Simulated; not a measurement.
# The perfect Ni wire of staggered 4-rings about a central row, part 3 of 4

Wanted: the relaxed geometry and the bands of the Ni wire of staggered 4-rings about a central row.

DFT PBE, plane waves, PAW; relaxation of a wire's period (the session's first sound run).

So far, absolute moment (μB): step 2 (relaxing the period, PBE) 8.60; step 4 (levels at the same atoms, level LDA, cutoff 420 eV, LDA PBE) 8.15; step 5 (another level of theory, level PBEsol, cutoff 420 eV, PBEsol PBE) 8.50.

## (6) Another level of theory, level r2SCAN, cutoff 500 eV

This step: DFT r2SCAN, plane waves, PAW; bands of a perfect wire at the PBE geometry.

The atoms stay at the PBE geometry and the functional changes. r2SCAN also reads the kinetic-energy density; it often gives larger moments and wider gaps than PBE, at a higher cost. Against the first PBE run of this kind, the cutoff is 500 eV against 420 and the mesh along the wire has 14 points against 19.

input.yaml reads:

```yaml
crystal:
  lattice:
    - [10.982, 0.0, 0.0]
    - [0.0, 10.982, 0.0]
    - [0.0, 0.0, 4.3828531286]
  atoms:
    - { symbol: Ni, position: [0.317095731, 0.49997936, 0.0], spin: 0.76 }
    - { symbol: Ni, position: [0.49997936, 0.682862989, 0.0], spin: 0.76 }
    - { symbol: Ni, position: [0.49997936, 0.317095731, 0.0], spin: 0.76 }
    - { symbol: Ni, position: [0.682862989, 0.49997936, 0.0], spin: 0.76 }
    - { symbol: Ni, position: [0.49997936, 0.49997936, 0.250049962], spin: 0.85 }
    - { symbol: Ni, position: [0.370638289, 0.629320431, 0.5], spin: 0.76 }
    - { symbol: Ni, position: [0.370638289, 0.370638289, 0.5], spin: 0.76 }
    - { symbol: Ni, position: [0.629320431, 0.629320431, 0.5], spin: 0.76 }
    - { symbol: Ni, position: [0.629320431, 0.370638289, 0.5], spin: 0.76 }
    - { symbol: Ni, position: [0.49997936, 0.49997936, 0.749950038], spin: 0.85 }
magnetization:
  spin_polarized: true
kpoints:
  mp_grid: { grid: [1, 1, 14] }
  band_path: { path: ["Γ", Z], npoints: 50 }
scf:
  occupations: { method: fermi_dirac, width: 0.05 }
hamiltonian:
  xc: r2scan
```

On the command line:

```sh
> dft run input.yaml --threads 8 --pin off --max-ram 16384MiB --backend cpu --events-out ev --progress --plain --runs-dir out
```

Numbers of over 12 decimals in the logs are rounded to 6 here.

Output:

```text
[...]
Crystal: 10 atoms, lattice volume = 528.591 Å³
Basis set: ecut = 500 eV, 13383 PW (Γ), exchange–correlation on 324×324×128 points (64 copies of the dense FFT grid, shifted against one another)
Bands: 113, of which v1, the nominal top of the filled ones, is band 90 counted from 1 (89 counted from 0)
Symmetry: 16 space group operations
[...]
k-points: 8 of 14
[...]
k-point 0 ↑: bands = [... 86 lower, -0.5565, -0.4568, -0.4568, -0.3270, -0.3254, -0.2587, -0.1626, 0.9133, ... 19 higher]
  k-point 1 ↑: bands = [... 86 lower, -0.5628, -0.4449, -0.4449, -0.3351, -0.3334, -0.2834, -0.1954, 0.9511, ... 19 higher]
  k-point 2 ↑: bands = [... 86 lower, -0.5737, -0.4264, -0.4264, -0.3569, -0.3550, -0.3546, -0.2897, 1.0665, ... 19 higher]
  k-point 7 ↓: bands = [... 86 lower, 0.8719, 0.8719, 0.8752, 0.8752, 1.2343, 1.2429, 1.3597, 1.3597, ... 19 higher]
[key lines of the parts left out:]
SCF converged after 21 iterations
Magnetization: 7.5204 μB (93.7602 up, 86.2398 down)
Free energy (F): -58438.304847 eV
Fermi energy:    0.709124 eV
```

Run time: 31 s. Hardware: 8 threads of AMD EPYC 9R45, shared host; peak memory 5.6 GiB.

Bands cross the Fermi level, as under PBE at the relaxed period, with an absolute moment of 10.02 μB a cell.

Between step 4 and this run (r2SCAN PBE and cutoff 500 eV) the value for the absolute moment moves from 8.15 μB to 10.0 μB (+23 %).

## (7) Levels at the same atoms, level PBE, no spin, cutoff 420 eV

This step: DFT PBE, plane waves, PAW; bands of a perfect wire at the PBE geometry.

The same atoms without spin show what the magnetic order does to the bands. Against the first PBE run of this kind, the mesh along the wire has 14 points against 19.

input.yaml reads:

```yaml
crystal:
  lattice:
    - [10.982, 0.0, 0.0]
    - [0.0, 10.982, 0.0]
    - [0.0, 0.0, 4.3828531286]
  atoms:
    - { symbol: Ni, position: [0.317095731, 0.49997936, 0.0] }
    - { symbol: Ni, position: [0.49997936, 0.682862989, 0.0] }
    - { symbol: Ni, position: [0.49997936, 0.317095731, 0.0] }
    - { symbol: Ni, position: [0.682862989, 0.49997936, 0.0] }
    - { symbol: Ni, position: [0.49997936, 0.49997936, 0.250049962] }
    - { symbol: Ni, position: [0.370638289, 0.629320431, 0.5] }
    - { symbol: Ni, position: [0.370638289, 0.370638289, 0.5] }
    - { symbol: Ni, position: [0.629320431, 0.629320431, 0.5] }
    - { symbol: Ni, position: [0.629320431, 0.370638289, 0.5] }
    - { symbol: Ni, position: [0.49997936, 0.49997936, 0.749950038] }
kpoints:
  mp_grid: { grid: [1, 1, 14] }
  band_path: { path: ["Γ", Z], npoints: 50 }
scf:
  occupations: { method: fermi_dirac, width: 0.05 }
hamiltonian:
  xc: pbe
```

Output:

```text
[...]
Crystal: 10 atoms, lattice volume = 528.591 Å³
Basis set: ecut = 420 eV, 10343 PW (Γ)
Bands: 108, of which v1, the nominal top of the filled ones, is band 90 counted from 1 (89 counted from 0)
Symmetry: 16 space group operations
[...]
k-points: 8 of 14
[...]
--- Band table (eV; the first three rows and the last of 8) ---
  k-point 0: bands = [... 86 lower, 0.2348, 0.2430, 0.2430, 0.3187, 0.3189, 0.3273, 0.5315, 0.9847, ... 14 higher]
  k-point 1: bands = [... 86 lower, 0.2475, 0.2518, 0.2518, 0.2986, 0.3080, 0.3088, 0.5046, 1.0203, ... 14 higher]
  k-point 2: bands = [... 86 lower, 0.2693, 0.2693, 0.2713, 0.2713, 0.2808, 0.2836, 0.4270, 1.1283, ... 14 higher]
  k-point 7: bands = [... 86 lower, 0.1413, 0.1413, 0.1422, 0.1422, 0.2236, 0.2271, 0.6539, 0.6539, ... 14 higher]
[key lines of the parts left out:]
SCF converged after 16 iterations
Free energy (F): -58382.669550 eV
Fermi energy:    0.284354 eV
```

Elapsed: 6.4 s, on 8 threads; peak memory 2.9 GiB; 48 s of CPU time.

Bands cross the Fermi level, as under PBE at the relaxed period.

## (8) At a strained period, period over the relaxed period 1.03, k-mesh 1×1×14

This step: DFT PBE, plane waves, PAW; relaxation at a fixed period.

The period is set to 1.03 times the relaxed one and the atoms relax within it: strain changes bond lengths and angles, which shifts the bands against each other. Against the first PBE run of this kind, the mesh along the wire has 14 points against 19.

The cell differs from the one that the last finished run ended in (c 4.383 → 4.514 Å).

input.yaml reads:

```yaml
crystal:
  lattice:
    - [10.982, 0.0, 0.0]
    - [0.0, 10.982, 0.0]
    - [0.0, 0.0, 4.5143387224]
  atoms:
    - { symbol: Ni, position: [0.317095731, 0.49997936, 0.0], spin: 0.76 }
    - { symbol: Ni, position: [0.49997936, 0.682862989, 0.0], spin: 0.76 }
    - { symbol: Ni, position: [0.49997936, 0.317095731, 0.0], spin: 0.76 }
    - { symbol: Ni, position: [0.682862989, 0.49997936, 0.0], spin: 0.76 }
    - { symbol: Ni, position: [0.49997936, 0.49997936, 0.250049962], spin: 0.85 }
    - { symbol: Ni, position: [0.370638289, 0.629320431, 0.5], spin: 0.76 }
    - { symbol: Ni, position: [0.370638289, 0.370638289, 0.5], spin: 0.76 }
    - { symbol: Ni, position: [0.629320431, 0.629320431, 0.5], spin: 0.76 }
    - { symbol: Ni, position: [0.629320431, 0.370638289, 0.5], spin: 0.76 }
    - { symbol: Ni, position: [0.49997936, 0.49997936, 0.749950038], spin: 0.85 }
magnetization:
  spin_polarized: true
kpoints:
  mp_grid: { grid: [1, 1, 14] }
  band_path: { path: ["Γ", Z], npoints: 50 }
scf:
  occupations: { method: fermi_dirac, width: 0.05 }
hamiltonian:
  xc: pbe
relax:
  max_steps: 40
  f_tol: 0.02
output:
  stress: true
```

Output:

```text
Warning: output.stress: scf.convergence.dr2_threshold = 1e-7 eV (the SCF's general default) is looser than the 1e-9 eV advised for a printed stress (1e-10 eV for each atom of the cell: 10). What an SCF threshold leaves in a stress goes as its square root, and in the free energy as the threshold itself, and one threshold admits the most on a small cell: [figures from the program's tests cut] Every solve of this run an [...]
[...]
Crystal: 10 atoms, lattice volume = 544.449 Å³
Basis set: ecut = 420 eV, 10631 PW (Γ), exchange–correlation on 150×150×64 points (8 copies of the dense FFT grid, shifted against one another)
Bands: 113, of which v1, the nominal top of the filled ones, is band 90 counted from 1 (89 counted from 0)
Symmetry: 16 space group operations
[...]
k-points: 8 of 14
[...]
Starting moments: Σ|m| = 7.78 μB on 10 of 10 sites
[...]
SCF iter   1: F=—  HF=-58371.214049 eV  |F-HF|=—  |Δ(HF+E_count)|=         —  Δρ=2.93e-2 (↑2.93e-2 ↓2.38e-2)  dr2=2.41e1  dr2_m=7.81e-1  M=8.080 μB ∫|m|=8.553 μB  β_m=0.30  ethr=3.10e-3  ⟨swp⟩=8.3  Hψ=8702  notcnv=0  defer=35
[...]
SCF iter  13: F=-58383.641434 eV  HF=-58383.641435 eV  |F-HF|=9.93e-7  |Δ(HF+E_count)|=   2.73e-7  Δρ=9.70e-6 (↑3.61e-6 ↓9.70e-6)  dr2=1.14e-6  dr2_m=6.70e-8  M=7.326 μB ∫|m|=8.639 μB  ethr=8.58e-10  ⟨swp⟩=2.0  Hψ=5524  notcnv=0
SCF 1 converged in 13 iterations: F = -58383.641434 eV  dr2 = 1.14e-6
[...]
relax step   1: F+E_penalty+E_count = -58383.64143413 eV  Δ(F+E_penalty+E_count) = +0.000e0 eV  max|allowed force component| = 2.631e-1 eV/Å  Δτ_max = 0.0000 Å  (13 SCF iters, dr2 threshold 1.00e-5 eV, accepted)
[...]
SCF iter   8: F=-58383.659914 eV  HF=-58383.659914 eV  |F-HF|=6.02e-7  |Δ(HF+E_count)|=   3.91e-7  Δρ=1.06e-5 (↑2.09e-6 ↓1.06e-5)  dr2=6.52e-7  dr2_m=1.02e-7  M=7.330 μB ∫|m|=8.632 μB  ethr=7.23e-11  ⟨swp⟩=1.2  Hψ=5617  notcnv=0
SCF 2 converged in 8 iterations: F = -58383.659914 eV  dr2 = 6.52e-7
[...]
relax step   2: F+E_penalty+E_count = -58383.65991377 eV  Δ(F+E_penalty+E_count) = -1.848e-2 eV  max|allowed force component| = 1.469e-1 eV/Å  Δτ_max = 0.0113 Å  (8 SCF iters, dr2 threshold 4.33e-6 eV, accepted)
SCF iter   1: F=—  HF=-58383.669218 eV  |F-HF|=—  |Δ(HF+E_count)|=         —  Δρ=1.51e-3 (↑9.61e-4 ↓1.51e-3)  dr2=1.55e-2  dr2_m=1.85e-3  M=7.356 μB ∫|m|=8.651 μB  β_m=0.65  ethr=8.66e-5  ⟨swp⟩=4.6  Hψ=3739  notcnv=0  defer=156
[...]
SCF iter   9: F=-58383.667905 eV  HF=-58383.667905 eV  |F-HF|=3.07e-8  |Δ(HF+E_count)|=   2.54e-8  Δρ=2.01e-6 (↑1.53e-6 ↓2.01e-6)  dr2=3.60e-8  dr2_m=7.51e-9  M=7.336 μB ∫|m|=8.623 μB  ethr=7.06e-11  ⟨swp⟩=2.0  Hψ=5119  notcnv=0
SCF 3 converged in 9 iterations: F = -58383.667905 eV  dr2 = 3.60e-8
relax step   3: F+E_penalty+E_count = -58383.66790540 eV  Δ(F+E_penalty+E_count) = -7.992e-3 eV  max|allowed force component| = 4.843e-3 eV/Å  Δτ_max = 0.0140 Å  (9 SCF iters, dr2 threshold 1.35e-6 eV, accepted)
[...]
SCF iter   2: F=-58383.667905 eV  HF=-58383.667905 eV  |F-HF|=1.13e-8  |Δ(HF+E_count)|=   3.17e-9  Δρ=1.92e-6 (↑9.85e-7 ↓1.92e-6)  dr2=1.43e-8  dr2_m=9.64e-9  M=7.336 μB ∫|m|=8.623 μB  ethr=1.85e-11  ⟨swp⟩=2.1  Hψ=5615  notcnv=0
SCF 4 converged in 2 iterations: F = -58383.667905 eV  dr2 = 1.43e-8
relax step   4: F+E_penalty+E_count = -58383.66790542 eV  Δ(F+E_penalty+E_count) = -1.970e-8 eV  max|allowed force component| = 4.947e-3 eV/Å  Δτ_max = 0.0000 Å  (2 SCF iters, accepted)
[...]
the band table was solved once a step of the walk had ended and its energy, with any forces and stress, was formed, with the checks that follow a solve (9066 applications of the Hamiltonian). They found nothing against the state; the energy, forces and stress were not computed again (output.eigenvalues in the input reference)
[...]
SCF converged after 2 iterations
Magnetization: 7.3361 μB (93.6681 up, 86.3319 down)
Absolute magnetization: 8.6300 μB (∫|ρ↑−ρ↓|, with the PAW one-centre terms)
[...]
Per-site moments (μB) at R_I (Å): [(0.764799, 0.941317), (0.764799, 0.941317), (0.764799, 0.941317), (0.764799, 0.941317), (0.833356, 0.930871), (0.765980, 0.941361), (0.765980, 0.941361), (0.765980, 0.941361), (0.765980, 0.941361), (0.833356, 0.930871)]
Free energy (F): -58383.667905 eV
[...]
Internal energy: -58383.514121 eV  (E = F + TS)
E sigma→0 (E₀):  -58383.591013 eV
Entropy (-TS):   -0.153785 eV (-15.378 meV/atom)
Fermi energy:    0.444777 eV
[...]
--- Forces (eV/Å), atoms counted from 1 ---
  atom   1  Ni    -0.00494698     0.00000000     0.00000000
  atom   2  Ni     0.00000000     0.00494698    -0.00000000
  atom   3  Ni    -0.00000000    -0.00494698     0.00000000
  atom   4  Ni     0.00494698     0.00000000    -0.00000000
  atom   5  Ni     0.00000000    -0.00000000     0.00005175
  atom   6  Ni    -0.00351307     0.00351307     0.00000000
  atom   7  Ni    -0.00351307    -0.00351307    -0.00000000
  atom   8  Ni     0.00351307     0.00351307     0.00000000
  atom   9  Ni     0.00351307    -0.00351307    -0.00000000
  atom  10  Ni     0.00000000     0.00000000    -0.00005175
  max |Σ_I F_I| component: 2.17e-18 eV/Å
--- Stress (GPa, compression-positive) ---
        0.045044       0.000000       0.000000
        0.000000       0.045044      -0.000000
        0.000000      -0.000000      -0.893396
  P = ⅓ Tr σ = -0.2678 GPa (-2.678 kbar)
--- Band table (eV; the first three rows and the last of 16) ---
  k-point 0 ↑: bands = [... 86 lower, -0.3725, -0.3725, -0.3580, -0.2971, -0.2747, -0.2724, -0.1006, 0.7976, ... 19 higher]
  k-point 1 ↑: bands = [... 86 lower, -0.3618, -0.3618, -0.3613, -0.3226, -0.2812, -0.2793, -0.1219, 0.8333, ... 19 higher]
  k-point 2 ↑: bands = [... 86 lower, -0.3944, -0.3708, -0.3402, -0.3402, -0.2986, -0.2977, -0.1837, 0.9420, ... 19 higher]
  k-point 7 ↓: bands = [... 86 lower, 0.3707, 0.3707, 0.3707, 0.3707, 0.5373, 0.5417, 0.8664, 0.8664, ... 19 higher]
--- Relaxed structure (4 steps of the walk, 4 accepted, 0 SCFs on fresh bases) ---
  F+E_penalty+E_count = -58383.66790542 eV   max|allowed force component| = 4.947e-3 eV/Å
  atoms:
    - { symbol: Ni, position: [0.319391, 0.499979, 0] }
    - { symbol: Ni, position: [0.499979, 0.680568, 0] }
    - { symbol: Ni, position: [0.499979, 0.319391, 0] }
    - { symbol: Ni, position: [0.680568, 0.499979, 0] }
    - { symbol: Ni, position: [0.499979, 0.499979, 0.250057] }
    - { symbol: Ni, position: [0.372258, 0.627701, 0.500000] }
    - { symbol: Ni, position: [0.372258, 0.372258, 0.500000] }
    - { symbol: Ni, position: [0.627701, 0.627701, 0.500000] }
    - { symbol: Ni, position: [0.627701, 0.372258, 0.500000] }
    - { symbol: Ni, position: [0.499979, 0.499979, 0.749943] }
```

Wall time 22 s (8 threads); peak memory 4.2 GiB.

Step by step:

```
step  energy less that of the first step (eV)  largest force component (eV/Å)
   1                                   0.0000                          0.2631
   2                                  -0.0185                          0.1469
   3                                  -0.0265                          0.0048
   4                                  -0.0265                          0.0049
```

Forces are held to the 16 operations that the run works with; a distortion that breaks them can't arise in this run.

The atoms that moved most (Å):

```
atom      dx      dy     dz  length
 Ni1   0.025   0.000  0.000   0.025
 Ni2   0.000  -0.025  0.000   0.025
 Ni3   0.000   0.025  0.000   0.025
 Ni4  -0.025   0.000  0.000   0.025
 Ni8  -0.018  -0.018  0.000   0.025
 Ni6   0.018  -0.018  0.000   0.025
 Ni9  -0.018   0.018  0.000   0.025
 Ni7   0.018   0.018  0.000   0.025
```

The relaxed structure:

```xyz
10
Lattice="10.9820 0.0000 0.0000 0.0000 10.9820 0.0000 0.0000 0.0000 4.5143" Properties=species:S:1:pos:R:3
Ni    3.5076    5.4908    0.0000
Ni    5.4908    7.4740    0.0000
Ni    5.4908    3.5076    0.0000
Ni    7.4740    5.4908    0.0000
Ni    5.4908    5.4908    1.1288
Ni    4.0881    6.8934    2.2572
Ni    4.0881    4.0881    2.2572
Ni    6.8934    6.8934    2.2572
Ni    6.8934    4.0881    2.2572
Ni    5.4908    5.4908    3.3855
```

Numbers from this step:

| Item | Value |
| --- | --- |
| energy at zero smearing | -58383.5910 eV |
| total moment | 7.336 μB |
| absolute moment | 8.630 μB |

Site moment by atom:

```
atom  site moment (μB)
 Ni1             0.765
 Ni2             0.765
 Ni3             0.765
 Ni4             0.765
 Ni5             0.833
 Ni6             0.766
 Ni7             0.766
 Ni8             0.766
 Ni9             0.766
Ni10             0.833
```

Bands cross the Fermi level, as under PBE at the relaxed period, with an absolute moment of 8.63 μB a cell.

## (9) At a strained period, period over the relaxed period 0.94, k-mesh 1×1×15

The period is set to 0.94 times the relaxed one and the atoms relax within it: strain changes bond lengths and angles, which shifts the bands against each other. Against the first PBE run of this kind, the mesh along the wire has 15 points against 19.

The cell differs from the one that the last finished run ended in (c 4.514 → 4.120 Å).

input.yaml: that of step 8 with these lines changed.

```diff
@@ -4,3 +4,3 @@
     - [0.0, 10.982, 0.0]
-    - [0.0, 0.0, 4.5143387224]
+    - [0.0, 0.0, 4.1198819408]
   atoms:
@@ -19,3 +19,3 @@
 kpoints:
-  mp_grid: { grid: [1, 1, 14] }
+  mp_grid: { grid: [1, 1, 15] }
   band_path: { path: ["Γ", Z], npoints: 50 }
```

Output:

```text
[...]
Crystal: 10 atoms, lattice volume = 496.876 Å³
Basis set: ecut = 420 eV, 9685 PW (Γ), exchange–correlation on 150×150×60 points (8 copies of the dense FFT grid, shifted against one another)
Bands: 113, of which v1, the nominal top of the filled ones, is band 90 counted from 1 (89 counted from 0)
[...]
- { symbol: Ni, position: [0.687447, 0.49997936, 0.0] }
    - { symbol: Ni, position: [0.49997936, 0.49997936, 0.250011] }
    - { symbol: Ni, position: [0.367408, 0.632550, 0.5] }
    - { symbol: Ni, position: [0.367408, 0.367408, 0.5] }
    - { symbol: Ni, position: [0.632550, 0.632550, 0.5] }
    - { symbol: Ni, position: [0.632550, 0.367408, 0.5] }
    - { symbol: Ni, position: [0.49997936, 0.49997936, 0.749989] }
[key lines of the parts left out:]
SCF converged after 9 iterations
Magnetization: 6.8834 μB (93.4417 up, 86.5583 down)
Free energy (F): -58383.438783 eV
Fermi energy:    0.827179 eV
P = ⅓ Tr σ = 0.9862 GPa (9.862 kbar)
```

Run time: 23 s. Hardware: 8 threads; peak memory 3.8 GiB.

[end of part 3 of 4]

[Logs are printed without paths, hosts, clocks, repeated set-up lines and the standing remarks that a program may print on its own settings, such as how far it seeks lower states.]

[Hosts, paths, dates, database ids (printed as entryN), source tags and the programs' standing remarks are cut or masked in the printed files.]
